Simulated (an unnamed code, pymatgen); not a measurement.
## Be3Bi: diffraction from a script

Aim: the powder lines of Be3Bi, from the structure by a short script. The structure is made up (other elements in a known structure type) and was relaxed with DFT (PBE) in that symmetry; it need not be stable.

Library: pymatgen 2026.9.24; kinematic powder X-ray diffraction, neutral independent atoms without anomalous dispersion, Lorentz-polarisation factor of an unpolarised beam without monochromator. For the neutron runs: kinematic powder neutron diffraction, constant wavelength, bound coherent scattering lengths of natural elements, Lorentz factor 1/(sin² θ cos θ), nuclear scattering alone.

## Run 1: Cu Kα (mean) X-rays, λ = 1.54184 Å

sample.cif:

```cif
data_sample
_cell_length_a 3.90904
_cell_length_b 3.90904
_cell_length_c 3.90904
_cell_angle_alpha 90.0000
_cell_angle_beta 90.0000
_cell_angle_gamma 90.0000
_space_group_name_H-M_alt 'Pm-3m'
_space_group_IT_number 221
loop_
_space_group_symop_operation_xyz
  'x,y,z'
  '-x,-y,-z'
  '-y,x,z'
  'y,-x,-z'
  '-x,-y,z'
  'x,y,-z'
  'y,-x,z'
  '-y,x,-z'
  'x,-y,-z'
  '-x,y,z'
  '-y,-x,-z'
  'y,x,z'
  '-x,y,-z'
  'x,-y,z'
  'y,x,-z'
  '-y,-x,z'
  'z,x,y'
  '-z,-x,-y'
  'z,-y,x'
  '-z,y,-x'
  'z,-x,-y'
  '-z,x,y'
  'z,y,-x'
  '-z,-y,x'
  '-z,x,-y'
  'z,-x,y'
  '-z,-y,-x'
  'z,y,x'
  '-z,-x,y'
  'z,x,-y'
  '-z,y,x'
  'z,-y,-x'
  'y,z,x'
  '-y,-z,-x'
  'x,z,-y'
  '-x,-z,y'
  '-y,z,-x'
  'y,-z,x'
  '-x,z,y'
  'x,-z,-y'
  '-y,-z,x'
  'y,z,-x'
  '-x,-z,-y'
  'x,z,y'
  'y,-z,-x'
  '-y,z,x'
  'x,-z,y'
  '-x,z,-y'
loop_
_atom_site_label
_atom_site_type_symbol
_atom_site_fract_x
_atom_site_fract_y
_atom_site_fract_z
_atom_site_occupancy
  Bi1 Bi 0.000000 0.000000 0.000000 1
  Be1 Be 0.500000 0.500000 0.000000 1
```

File run.py:

```python
from pymatgen.analysis.diffraction.xrd import XRDCalculator
from pymatgen.core import Structure

s = Structure.from_file("sample.cif")
print(s.composition.formula, "|", len(s), "sites | density %.3f g/cm^3" % s.density)
calc = XRDCalculator(wavelength="CuKa", debye_waller_factors={"Bi": 0.49, "Be": 1.1})
pat = calc.get_pattern(s, two_theta_range=(0, 80))
rows = sorted(zip(pat.y, pat.x, pat.d_hkls, pat.hkls), key=lambda r: -r[0])[:25]
print("the strongest lines\n     I   2theta       d  hkl")
for i, tt, d, hkls in rows:
    print("%6.1f %8.3f %7.4f  " % (i, tt, d) + " ".join("(" + " ".join(map(str, h["hkl"])) + ")x%d" % h["multiplicity"] for h in hkls))
```

```console
$ python run.py
```

```text
Be3 Bi1 | 4 sites | density 6.561 g/cm^3
the strongest lines
     I   2theta       d  hkl
 100.0   22.748  3.9090  (1 0 0)x6
  83.5   32.390  2.7641  (1 1 0)x12
  42.9   52.334  1.7482  (2 1 0)x24
  39.2   39.947  2.2569  (1 1 1)x8
  31.7   57.773  1.5959  (2 1 1)x24
  19.7   72.548  1.3030  (2 2 1)x24 (3 0 0)x6
  18.9   46.461  1.9545  (2 0 0)x6
  13.2   77.166  1.2361  (3 1 0)x24
  11.7   67.809  1.3821  (2 2 0)x12
```

Run time: 1.1 s on 4 threads of Arm Neoverse V2, on a shared host, peak memory 0.16 GiB.

9 lines are printed; the strongest is 100 at 22.75° (d = 3.909 Å).

## Run 2

Contents of run.py:

```python
from pymatgen.analysis.diffraction.xrd import XRDCalculator
from pymatgen.core import Structure

s = Structure.from_file("sample.cif")
print(s.composition.formula, "|", len(s), "sites | density %.3f g/cm^3" % s.density)
calc = XRDCalculator(wavelength="CuKa1", debye_waller_factors={"Bi": 0.0029, "Be": 0.0054})
pat = calc.get_pattern(s, two_theta_range=(5, 80))
print("2theta      d       I   hkl x multiplicity")
for tt, d, i, hkls in zip(pat.x, pat.d_hkls, pat.y, pat.hkls):
    if i >= 2:
        print("%7.3f %7.4f %7.2f  " % (tt, d, i) + " ".join("(" + " ".join(map(str, h["hkl"])) + ")x%d" % h["multiplicity"] for h in hkls))
```

```console
$ python run.py
```

```text
Be3 Bi1 | 4 sites | density 6.561 g/cm^3
2theta      d       I   hkl x multiplicity
 22.729  3.9090  100.00  (1 0 0)x6
 32.362  2.7641   84.80  (1 1 0)x12
 39.912  2.2569   40.66  (1 1 1)x8
 46.420  1.9545   19.91  (2 0 0)x6
 52.287  1.7482   45.70  (2 1 0)x24
 57.720  1.5959   34.21  (2 1 1)x24
 67.745  1.3821   13.30  (2 2 0)x12
 72.478  1.3030   22.30  (2 2 1)x24 (3 0 0)x6
 77.090  1.2361   15.21  (3 1 0)x24
```

Run time: 1.1 s on 4 threads of Arm Neoverse V2, with other jobs on the host, peak memory 0.16 GiB.

What went wrong?

The fault: U values given where B is asked. The program takes B = 8π²U, about 79 times U, so these values damp almost nothing and high-angle lines come out too strong. This output isn't the pattern of the compound under the conditions meant.

## Run 3: neutrons of λ = 1.5402 Å

run.py:

```python
from pymatgen.analysis.diffraction.neutron import NDCalculator
from pymatgen.core import Structure

s = Structure.from_file("sample.cif")
print(s.composition.formula, "|", len(s), "sites | density %.3f g/cm^3" % s.density)
calc = NDCalculator(wavelength=1.5402)
pat = calc.get_pattern(s, two_theta_range=(5, 120))
print("two_theta,d_spacing,intensity,reflections")
for tt, d, i, hkls in zip(pat.x, pat.d_hkls, pat.y, pat.hkls):
    if i < 0.5:
        continue
    print(f"{tt:.3f},{d:.4f},{i:.2f}," + " ".join("(" + " ".join(map(str, h["hkl"])) + ")x%d" % h["multiplicity"] for h in hkls))
```

```console
$ python run.py
```

```text
Be3 Bi1 | 4 sites | density 6.561 g/cm^3
two_theta,d_spacing,intensity,reflections
39.903,2.2569,98.43,(1 1 1)x8
46.408,1.9545,56.63,(2 0 0)x6
67.727,1.3821,62.68,(2 2 0)x12
81.596,1.1786,100.00,(3 1 1)x24
86.070,1.1284,31.65,(2 2 2)x8
104.002,0.9773,21.13,(4 0 0)x6
118.347,0.8968,85.53,(3 3 1)x24
```

Time and hardware: 1.1 s on 4 threads of Arm Neoverse V2, on a shared host, peak memory 0.16 GiB.

7 lines are printed; the strongest is 311 at 81.60° (d = 1.179 Å).

## Run 4: Cu Kα1 X-rays, λ = 1.54056 Å

run.py:

```python
from pymatgen.analysis.diffraction.xrd import XRDCalculator
from pymatgen.core import Lattice, Structure

s = Structure.from_spacegroup(
    "Pm-3m", Lattice.cubic(3.90904),
    ["Bi", "Be"],
    [[0, 0, 0],
     [0.5, 0.5, 0]], tol=1e-3)
print(s.composition.formula, "|", len(s), "sites | density %.3f g/cm^3" % s.density)
calc = XRDCalculator(wavelength="CuKa1", debye_waller_factors={"Bi": 0.61, "Be": 0.97})
pat = calc.get_pattern(s, two_theta_range=(0, 90))
print("2theta      d       I   hkl x multiplicity")
for tt, d, i, hkls in zip(pat.x, pat.d_hkls, pat.y, pat.hkls):
    if i >= 0.1:
        print("%7.3f %7.4f %7.2f  " % (tt, d, i) + " ".join("(" + " ".join(map(str, h["hkl"])) + ")x%d" % h["multiplicity"] for h in hkls))
```

```console
$ python run.py
```

```text
Be3 Bi1 | 4 sites | density 6.561 g/cm^3
2theta      d       I   hkl x multiplicity
 22.729  3.9090  100.00  (1 0 0)x6
 32.362  2.7641   83.16  (1 1 0)x12
 39.912  2.2569   38.96  (1 1 1)x8
 46.420  1.9545   18.69  (2 0 0)x6
 52.287  1.7482   42.26  (2 1 0)x24
 57.720  1.5959   31.02  (2 1 1)x24
 67.745  1.3821   11.49  (2 2 0)x12
 72.478  1.3030   19.07  (3 0 0)x6 (2 2 1)x24
 77.090  1.2361   12.76  (3 1 0)x24
 81.619  1.1786   13.41  (3 1 1)x24
 86.095  1.1284    3.92  (2 2 2)x8
```

Run time: 1.1 s on 4 threads of Arm Neoverse V2, with other jobs on the host, peak memory 0.16 GiB.

11 lines are printed; the strongest is 100 at 22.73° (d = 3.909 Å).

**Reading.** The cell of run 1 is cubic, Pm-3m. In the true structure no condition holds for general hkl: the lattice is primitive. The space group sets no further condition on zones or rows. Absences alone leave P23, Pm-3, P432, P-43m and Pm-3m; intensities must choose among them.

[Logs are printed without paths, hosts, clocks, repeated set-up lines and the standing remarks that a program may print on its own settings, such as how far it seeks lower states.]

[A formula made up here can match a known compound.]
